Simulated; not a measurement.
# Bands, cutoff and cost in G0W0 for AlGaN2 (heterobilayer)

How do accuracy and time trade against each other in G0W0 on AlGaN2 (heterobilayer)?

Calculated with an electronic-structure code; G0W0 on PBEsol, plane waves, PAW; PAW set soft_1.

### Step 1. Set-up

The cell holds 4 atoms: 1 Ga, 2 N and 1 Al. Its edges and angles: a = 3.143 Å, b = 3.143 Å, c = 30.900 Å, α = 90.0°, β = 90.0°, γ = 120.0°. Regions: layer 1 (GaN-hc), 2 atoms (1 Ga and 1 N); layer 2 (AlN-hc), 2 atoms (1 Al and 1 N). Vacuum lies along c.

The structure was relaxed with PBEsol-D3(BJ). The runs that relaxed it are not among those shown. The Coulomb interaction is cut off across the vacuum.

### Step 2. 157 empty bands, screening to 41 eV

Now the one-shot GW correction: screening in the RPA, then the self-energy of the levels asked for. This step takes PAW set soft_1 files.

File input.yaml:

```yaml
crystal:
  lattice:
    - [3.1433178892, 0.0, 0.0]
    - [-1.5716589446, 2.7221931442, 0.0]
    - [0.0, 0.0, 30.9]
  atoms:
    - { symbol: Ga, position: [0.3333333333, 0.6666666667, 0.4384455053] }
    - { symbol: "N", position: [0.6666666667, 0.3333333333, 0.4377998544] }
    - { symbol: Al, position: [0.3333333333, 0.6666666667, 0.5618777573] }
    - { symbol: "N", position: [0.6666666667, 0.3333333333, 0.5622001456] }
  periodic: [true, true, false]
kpoints:
  mp_grid: { grid: [6, 6, 1] }
hamiltonian:
  xc: pbesol
  pseudopotentials: { kind: paw, paw: { folder: soft_1 }, xc_functional: pbe }
scf:
  occupations: { method: fixed }
gw:
  n_empty_bands: 157
  ecut_chi: 41
  qp_bands: [v2, c2]
  qp_kpoints: band_edges
  screening: { model: contour_deformation }
```

On the command line:

```bash
$ dft run input.yaml --threads 8 --pin off --max-ram 17510MiB --backend cpu --events-out ev --progress --plain --runs-dir out
```

Numbers of over 12 decimals in the logs are rounded to 6 here.

What it wrote:

```text
Engine: dft, aarch64-unknown-linux-gnu
Pseudopotentials: kind: paw
Pseudopotential: Ga, paw, valence charge 13, recommended cutoff 420 eV (normal), soft_1/Ga.paw
Pseudopotential: N, paw, valence charge 5, recommended cutoff 420 eV (normal), soft_1/N.paw
Pseudopotential: Al, paw, valence charge 3, recommended cutoff 420 eV (normal), soft_1/Al.paw
Functional definition: PBEsol
  exchange = pbesol_x
  correlation = pbesol_c
Crystal: 4 atoms, lattice volume = 264.403 Å³
Basis set: ecut = 420 eV, 5119 PW (Γ)
Bands: 17, of which v1, the nominal top of the filled ones, is band 13 counted from 1 (12 counted from 0)
Symmetry: 6 space group operations
Space group: P3m1 (ITA 156), of the structure as read, at distance tolerance 6.4e-5 Å
k-points: 7 of 36 (time reversal used)
Non-local potential: Ga, projectors of the file, l = 0: 2, l = 1: 2, l = 2: 3, l = 3: 1
Non-local potential: N, projectors of the file, l = 0: 2, l = 1: 2, l = 2: 1
Non-local potential: Al, projectors of the file, l = 0: 2, l = 1: 2, l = 2: 1
PAW form: soft (Blöchl's): semilocal exchange-correlation on the pseudo side does not see the compensation charge
PAW frozen core: Ga, regenerated for the run's functional, and the local potential with it (the file was generated under x = pbe(κ = 0.804, μ = 0.219515), c = pbe(β = 0.066725))
PAW frozen core: N, regenerated for the run's functional, and the local potential with it (the file was generated under x = pbe(κ = 0.804, μ = 0.219515), c = pbe(β = 0.066725))
PAW frozen core: Al, regenerated for the run's functional, and the local potential with it (the file was generated under x = pbe(κ = 0.804, μ = 0.219515), c = pbe(β = 0.066725))
PAW one-centre angular grid: Ga, 590 points (default); XC on 64 Gauss nodes
PAW one-centre angular grid: N, 110 points (default); XC on 64 Gauss nodes
PAW one-centre angular grid: Al, 110 points (default); XC on 64 Gauss nodes
Initial wavefunctions: pseudopotential atomic-orbital guess
Functional: x = pbesol(κ = 0.804, μ = 0.123457), c = pbesol(β = 0.046)
SCF iter   1: F=—  HF=-5032.787287 eV  |F-HF|=—  |Δ(HF+E_count)|=         —  Δρ=7.66e-2  dr2=2.08e1  ethr=3.10e-3  ⟨swp⟩=6.3  Hψ=668  notcnv=0  defer=10
preconditioner: auto → Resta (q_TF=auto, 1.854 Å⁻¹)  ε∞=1.6  [insulator: Δε(μ)=4.084 eV  Ē_g=14.757 eV  n_scr=18 (ndim 8)  ℏωp=11.6 eV  f_vac=0.715  ε∞_Penn≈1.6  vacuum switching on, ρ_ref=1.6e-2 e/Å³]
SCF iter   2: F=—  HF=-5027.487010 eV  |F-HF|=—  |Δ(HF+E_count)|=    5.30e0  Δρ=4.12e-2  dr2=2.83e0  ethr=3.10e-3  ⟨swp⟩=5.3  Hψ=449  notcnv=0  defer=13
SCF iter   3: F=—  HF=-5026.763163 eV  |F-HF|=—  |Δ(HF+E_count)|=   7.24e-1  Δρ=1.21e-2  dr2=2.73e-1  ethr=3.10e-3  ⟨swp⟩=2.7  Hψ=296  notcnv=0  defer=12
SCF iter   4: F=—  HF=-5026.715039 eV  |F-HF|=—  |Δ(HF+E_count)|=   4.81e-2  Δρ=4.12e-3  dr2=4.00e-2  ethr=1.05e-3  ⟨swp⟩=3.4  Hψ=298  notcnv=0  defer=13
SCF iter   5: F=—  HF=-5026.695314 eV  |F-HF|=—  |Δ(HF+E_count)|=   1.97e-2  Δρ=1.03e-3  dr2=2.73e-3  ethr=1.54e-4  ⟨swp⟩=2.9  Hψ=252  notcnv=0  defer=14
SCF iter   6: F=—  HF=-5026.694633 eV  |F-HF|=—  |Δ(HF+E_count)|=   6.81e-4  Δρ=3.20e-4  dr2=1.85e-4  ethr=1.05e-5  ⟨swp⟩=3.1  Hψ=297  notcnv=0  defer=14
SCF iter   7: F=—  HF=-5026.694706 eV  |F-HF|=—  |Δ(HF+E_count)|=   7.34e-5  Δρ=1.29e-4  dr2=7.31e-5  ethr=7.13e-7  ⟨swp⟩=2.9  Hψ=242  notcnv=0  defer=14
SCF iter   8: F=—  HF=-5026.694708 eV  |F-HF|=—  |Δ(HF+E_count)|=   2.12e-6  Δρ=2.66e-5  dr2=3.25e-6  ethr=2.81e-7  ⟨swp⟩=2.6  Hψ=214  notcnv=0  defer=12
SCF iter   9: F=—  HF=-5026.694710 eV  |F-HF|=—  |Δ(HF+E_count)|=   1.14e-6  Δρ=8.28e-6  dr2=5.41e-7  ethr=1.25e-8  ⟨swp⟩=2.9  Hψ=223  notcnv=0  defer=14
SCF iter  10: F=-5026.694710 eV  HF=-5026.694710 eV  |F-HF|=7.21e-9  |Δ(HF+E_count)|=   9.46e-8  Δρ=2.21e-6  dr2=1.29e-8  ethr=3.85e-10  ⟨swp⟩=13.1  Hψ=753  notcnv=0
SCF 1 converged in 10 iterations: F = -5026.694710 eV  dr2 = 1.29e-8
  greatest PAW one-centre occupation: 0.996 electrons in one spin orbital (limit 2), on the Ga atom at site 0 (counted from 0), in its partial waves of l = 2
NSCF: frozen V_eff on 7 k-points
G₀W₀ screening: q 1/7
[... further progress lines ...]
SCF converged after 10 iterations
Free energy (F): -5026.694710 eV
Harris-Foulkes:  -5026.694710 eV  (|F-HF|=7.21e-9)
Internal energy: -5026.694710 eV  (E = F + TS)
E sigma→0 (E₀):  -5026.694710 eV
Fermi energy:    -5.258129 eV
--- Per-component energies (eV) ---
  E_band       = -352.895059
  E_kinetic    = 391.971164
  E_local      = -43059.071491  (includes V_loc(G=0)·N_el)
  E_nonlocal   = -9.553845
  E_hartree    = 21506.633841
  E_xc         = -216.738524
  E_vxc        = -233.517522  (∫ρ·V_xc dr)
  E_paw        = -2658.302090  (= ΣΔE_a)
  E_vpaw       = -455.993315  (= ΣTr[D̂ρ^β])
  E_aug_tail   = 0.001461  (compensation charges beyond the density's cutoff)
  E_ewald      = 19017.426459
  E_core_change = 0.938316  (= ΣΔE_core)
  E_smearing   = -0.000000  (= −TS)
  E_closure    = 0.000000  (closes the sum)
  Σ components = -5026.694710   (vs F -5026.694710, Δ=0.00e0)
--- Band table (eV; the first three rows and the last of 7) ---
  k-point 0: bands = [... 9 lower, -6.1901, -6.1901, -5.5834, -5.5834, -3.2187, -1.8687 (-1.8687°), -0.2955, -0.0022]
  k-point 1: bands = [... 9 lower, -7.4371, -7.0439, -6.3952, -6.1457, -2.1246, -0.9671 (-0.9671°), 0.0451, 0.6688]
  k-point 2: bands = [... 9 lower, -7.1213, -6.8879, -6.7613, -6.1588, -0.9557, -0.1206, 0.1446, 1.5903]
  k-point 6: bands = [... 9 lower, -9.3204, -9.0780, -5.6401, -5.2581, -0.9482, 0.9600, 2.0710, 2.1465]
  ° read free of the cell's end (the report's vacuum.weakly_bound_levels)
--- G₀W₀: contour deformation, 6 samples at zero and on the imaginary axis and 2 off it, 36 q-points, 157 empty bands' worth ---
  eigenvalues of the whole cell's RPA ε∞ on this k-mesh (on a slab, of 1 + 4πα/V) = 1.1613, 1.9704, 1.9704; static W/v taken at q = 0 is 0.651122
  gw.qp_kpoints: band_edges: 6 of 7 stored k-points solved, in 1 pass; an edge of the gap read off the rows below is read off those points alone
    valence top: of the k-points left out ik 4 came nearest to being solved in a further pass, in band 13 (counted from 1, as in the quasiparticle table): it holds the edge there only if its correction is more favourable than any solved in that band by at least 1.152 eV; those differ by 0.197 eV
    conduction bottom: of the k-points left out ik 4 came nearest to being solved in a further pass, in band 14 (counted from 1, as in the quasiparticle table): it holds the edge there only if its correction is more favourable than any solved in that band by at least 2.244 eV; those differ by 0.228 eV
    ik  band        ε_KS         Σx   Σc(E_QP)       V_xc       Z   E_QP_lin       E_QP  E_QP is
     0    12     -5.5834   -25.2070     3.3578   -21.2071  0.7650    -6.2345    -6.2255  root
     0    13     -5.5834   -25.2070     3.3578   -21.2071  0.7650    -6.2345    -6.2255  root
     0    14     -3.2187    -7.8593    -2.8450   -11.6118  0.8120    -2.2952    -2.3113  root
     0    15     -1.8687    -6.8565    -2.8479   -10.7727  0.8128    -0.7783    -0.8004  root
     1    12     -6.3952   -21.9119     3.6567   -17.5231  0.7521    -7.1407    -7.1272  root
     1    13     -6.1457   -24.4262     3.4571   -20.3223  0.7601    -6.8021    -6.7924  root
     1    14     -2.1246    -7.5354    -2.7553   -11.2520  0.8055    -1.1434    -1.1632  root
     1    15     -0.9671    -6.2354    -2.6105    -9.8718  0.8129     0.0811     0.0588  root
     2    12     -6.7613   -21.8279     3.7334   -17.2984  0.7484    -7.5742    -7.5575  root
     2    13     -6.1588   -19.0035     3.2007   -14.9634  0.7454    -7.0182    -6.9983  root
     2    14     -0.9557    -7.3908    -3.2312   -11.7570  0.7886     0.2121     0.1794  root
     2    15     -0.1206    -6.3475    -3.1000   -10.5705  0.7998     1.0372     1.0024  root
     3    12     -6.0267   -19.5567     3.2654   -15.4758  0.7439    -6.8612    -6.8422  root
     3    13     -5.5473   -20.0722     3.2071   -16.1480  0.7490    -6.2773    -6.2643  root
     3    14     -1.3967    -5.2547    -3.2083    -9.4313  0.8037    -0.4070    -0.4284  root
     3    15     -0.0150    -7.8734    -3.5793   -12.7248  0.7986     1.3027     1.2571  root
     5    12     -6.0939   -19.3031     3.2208   -15.2545  0.7441    -6.9415    -6.9217  root
     5    13     -5.5805   -19.9539     3.1891   -16.0375  0.7491    -6.3213    -6.3078  root
     5    14     -1.0002    -5.8767    -3.2508   -10.1861  0.7950     0.0858     0.0584  root
     5    15      0.6373    -5.1335    -3.3284    -9.5956  0.7903     1.8162     1.7710  root
     6    12     -5.6401   -20.0543     3.2339   -16.0587  0.7470    -6.4171    -6.4017  root
     6    13     -5.2581   -20.6751     3.2117   -16.8120  0.7500    -5.9197    -5.9095  root
     6    14     -0.9482    -5.1329    -3.4549    -9.6228  0.7961     0.1134     0.0866  root
     6    15      0.9600    -4.9373    -3.6484    -9.7466  0.7801     2.1627     2.1209  root
```

It took 17 s on 8 threads of Arm Neoverse V1, shared host; peak memory 1.8 GiB; 2 min of CPU time.

Numbers from this step:

| Property | Result |
| --- | --- |
| bands summed | 170 |
| plane waves in the screening matrix | 171 |
| q-points in the mesh | 36 |
| G0W0 gap on the mesh | 3.598 eV |
| k of the valence top | 0.3333, 0.3333, 0 |
| k of the conduction bottom | 0, 0, 0 |
| starting gap on the mesh | 2.039 eV |
| Z at the valence top | 0.7500 |
| Z at the conduction bottom | 0.8120 |
| least direct G0W0 gap on the computed points | 3.914 eV |

The gap on the mesh goes from 2.04 eV to 3.60 eV, a correction of +1.56 eV. Between the two edge states, bare exchange in place of the xc potential would open the gap by 7.62 eV, and correlation takes back 6.06 eV.

### Step 3. 389 empty bands, screening to 75 eV

Bands and screening cutoff are moved together, since each hides the error of the other.

Changes to input.yaml since step 2:

```diff
@@ -18,5 +18,6 @@
   occupations: { method: fixed }
+  convergence: { dr2_threshold: 1.0e-10 }
 gw:
-  n_empty_bands: 157
-  ecut_chi: 41
+  n_empty_bands: 389
+  ecut_chi: 75.0
   qp_bands: [v2, c2]
```

What it wrote:

```text
[...]
Crystal: 4 atoms, lattice volume = 264.403 Å³
Basis set: ecut = 420 eV, 5119 PW (Γ)
Bands: 17, of which v1, the nominal top of the filled ones, is band 13 counted from 1 (12 counted from 0)
Symmetry: 6 space group operations
[...]
k-points: 7 of 36 (time reversal used)
[...]
SCF iter   1: F=—  HF=-5032.787287 eV  |F-HF|=—  |Δ(HF+E_count)|=         —  Δρ=7.66e-2  dr2=2.08e1  ethr=3.10e-3  ⟨swp⟩=6.3  Hψ=668  notcnv=0  defer=10
[...]
SCF iter  13: F=-5026.694710 eV  HF=-5026.694710 eV  |F-HF|=2.27e-11  |Δ(HF+E_count)|=  3.27e-11  Δρ=1.54e-7  dr2=6.98e-11  ethr=1.00e-12  ⟨swp⟩=3.0  Hψ=250  notcnv=0
SCF 1 converged in 13 iterations: F = -5026.694710 eV  dr2 = 6.98e-11
[...]
NSCF: frozen V_eff on 7 k-points
G₀W₀ screening: q 1/7
[... further progress lines ...]
SCF converged after 13 iterations
Free energy (F): -5026.694710 eV
[...]
Internal energy: -5026.694710 eV  (E = F + TS)
E sigma→0 (E₀):  -5026.694710 eV
Fermi energy:    -5.258047 eV
[...]
--- Band table (eV; the first three rows and the last of 7) ---
  k-point 0: bands = [... 9 lower, -6.1900, -6.1900, -5.5834, -5.5834, -3.2186, -1.8686 (-1.8686°), -0.2955, -0.0022]
  k-point 1: bands = [... 9 lower, -7.4370, -7.0438, -6.3950, -6.1456, -2.1244, -0.9670 (-0.9670°), 0.0452, 0.6688]
  k-point 2: bands = [... 9 lower, -7.1213, -6.8878, -6.7612, -6.1587, -0.9556, -0.1205, 0.1448, 1.5904]
  k-point 6: bands = [... 9 lower, -9.3202, -9.0779, -5.6400, -5.2580, -0.9481, 0.9601, 2.0712, 2.1466]
  ° read free of the cell's end (the report's vacuum.weakly_bound_levels)
[...]
0    12     -5.5834   -25.2070     3.1405   -21.2070  0.7595    -6.4592    -6.4429  root
     0    13     -5.5834   -25.2070     3.1405   -21.2070  0.7595    -6.4592    -6.4429  root
     0    14     -3.2186    -7.8594    -2.8737   -11.6119  0.8082    -2.3255    -2.3399  root
     0    15     -1.8686    -6.8564    -2.9128   -10.7725  0.8095    -0.8475    -0.8653  root
     1    12     -6.3950   -21.9120     3.3809   -17.5231  0.7475    -7.4295    -7.4030  root
     1    13     -6.1456   -24.4262     3.2276   -20.3223  0.7554    -7.0402    -7.0220  root
     1    14     -2.1244    -7.5354    -2.8291   -11.2520  0.8026    -1.2210    -1.2370  root
     1    15     -0.9670    -6.2352    -2.7062    -9.8715  0.8107    -0.0178    -0.0369  root
[...]
6    12     -5.6400   -20.0545     3.0339   -16.0589  0.7400    -6.6271    -6.6016  root
     6    13     -5.2580   -20.6750     2.9919   -16.8119  0.7423    -6.1482    -6.1293  root
     6    14     -0.9481    -5.1329    -3.6207    -9.6228  0.7954    -0.0613    -0.0790  root
     6    15      0.9601    -4.9373    -3.8137    -9.7467  0.7786     1.9890     1.9558  root
```

Elapsed: 82 s, on 8 threads; peak memory 5 GiB.

This step gave:

```
bands summed                                 : 402
plane waves in the screening matrix          : 379
q-points in the mesh                         : 36
G0W0 gap on the mesh                         : 3.789 eV
k of the valence top                         : 0.3333, 0.3333, 0
k of the conduction bottom                   : 0, 0, 0
starting gap on the mesh                     : 2.039 eV
Z at the valence top                         : 0.7423
Z at the conduction bottom                   : 0.8082
least direct G0W0 gap on the computed points : 4.103 eV
```

Against the run with 6×6×1 mesh, 157 empty bands, screening to 41 eV, PAW set soft_1 files, the gap moves by +0.19 eV.

### Step 4. Convergence and cost

Times are wall times on 8 threads of Arm Neoverse V1, shared host, good to a factor of about two.

| mesh | files | frequency | bands summed | cutoff (eV) | start (eV) | G0W0 (eV) | time | host memory (GiB) |
| --- | --- | --- | --- | --- | --- | --- | --- | --- |
| 6×6×1 | PAW set soft_1 | contour deformation | 170 | 41 | 2.039 | 3.598 | 17 s | 1.8 |
| 6×6×1 | PAW set soft_1 | contour deformation | 402 | 75 | 2.039 | 3.789 | 82 s | 5.0 |

How the two edges are built up, in eV (the quasiparticle level is the starting level plus Σx plus Σc less Vxc):

| run | edge | start | Σx | Σc | Vxc | Z | QP |
| --- | --- | --- | --- | --- | --- | --- | --- |
| 170 bands | valence top | -5.26 | -20.68 | 3.21 | -16.81 | 0.75 | -5.91 |
| 170 bands | conduction bottom | -3.22 | -7.86 | -2.85 | -11.61 | 0.81 | -2.31 |
| 402 bands | valence top | -5.26 | -20.68 | 2.99 | -16.81 | 0.74 | -6.13 |
| 402 bands | conduction bottom | -3.22 | -7.86 | -2.87 | -11.61 | 0.81 | -2.34 |

### Step 5. Summary of results

- 170 bands, 41 eV: 3.598 eV
- 402 bands, 75 eV: 3.789 eV
- estimated limit in bands and cutoff: 3.93 eV
- mesh and start: 6×6×1, PBEsol

In words: A line in one over the bands through the two rungs gives 3.93 eV, +0.14 eV from the top rung; with two points alone it is an unchecked estimate. The rungs stand 0.33 eV (170 bands) and 0.14 eV (402 bands) from it. From 170 to 402 bands the gap moves by +0.19 eV while the time grows 5.0-fold. Σc changes by −0.22 eV at the valence top and −0.03 eV at the conduction bottom, so the valence edge carries most of the change. The mesh in the plane is coarse for a sheet; gap and any exciton binding can still move on denser ones. The many-body steps are scalar-relativistic: spin-orbit coupling is not in them.

[Paths, hosts, dates, memory and timing lines, banners, echoed tables and standing remarks are left out of the program output.]

[Logs are printed without paths, hosts, clocks, repeated set-up lines and the standing remarks that a program may print on its own settings, such as how far it seeks lower states.]

[Runs of the session that timed out or met a known fault of the program may be left out.]

[Cells called generated may have been cut or substituted from an entry of the Crystallography Open Database or the Materials Project.]

[Hosts, paths, dates, database ids (printed as entryN), source tags and the programs' standing remarks are cut or masked in the printed files.]
